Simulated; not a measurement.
The resistivity against temperature computed for AgAu in the L10 ordering, space group P4/mmm.

Level of theory: DFT LDA, scalar-relativistic, plane waves, PAW. Run with cutoff 420 eV, 9×9×6 k-mesh, Methfessel-Paxton occupations, smearing width 0.2 eV, 16×16×12 scattering mesh, 3×3×2 q-mesh. The program's warnings: eigensolver not converged. The resistivity is not converged: the component that moves most changes by 63 % between the two finest meshes at 300 K. No spin–orbit coupling, which matters for Au. The structure is a hand-built model.

The structure was built from a prototype and need not be the compound's stable phase.

Phonon-limited, linearised Boltzmann equation on a 16x16x12 mesh. The resistivity by temperature; values in μΩ cm:

```tsv
temperature (K)	along x	along z
20	0.0131	0.0116
50	0.249	0.208
77	0.579	0.465
100	0.862	0.682
150	1.45	1.14
200	2.01	1.57
300	3.10	2.43
400	4.17	3.26
600	6.26	4.87
800	8.30	6.46
```

Q: What does this show?

Above the Debye range the phonon population grows as T, and so does the scattering: the resistivity is close to linear in T. The resistivity is 3.10 μΩ cm at 300 K (along x), going as T^1.0 above 200 K; 2.43 μΩ cm at 300 K (along z), going as T^1.0 above 200 K.

Cost of the run (DFPT phonons and electron-phonon coupling, LDA, AgAu, 2 atoms, k-mesh 9×9×6, cutoff 420 eV, q-mesh 3×3×2, dense mesh 16×16×12): 4 min of wall time on 4 threads of Intel Xeon Platinum 8375C at 2.90GHz (Ice Lake), shared host.

[Logs are printed without paths, hosts, clocks, repeated set-up lines and the standing remarks that a program may print on its own settings, such as how far it seeks lower states.]

[Hosts, paths, dates, database ids (printed as entryN), source tags and the programs' standing remarks are cut or masked in the printed files.]
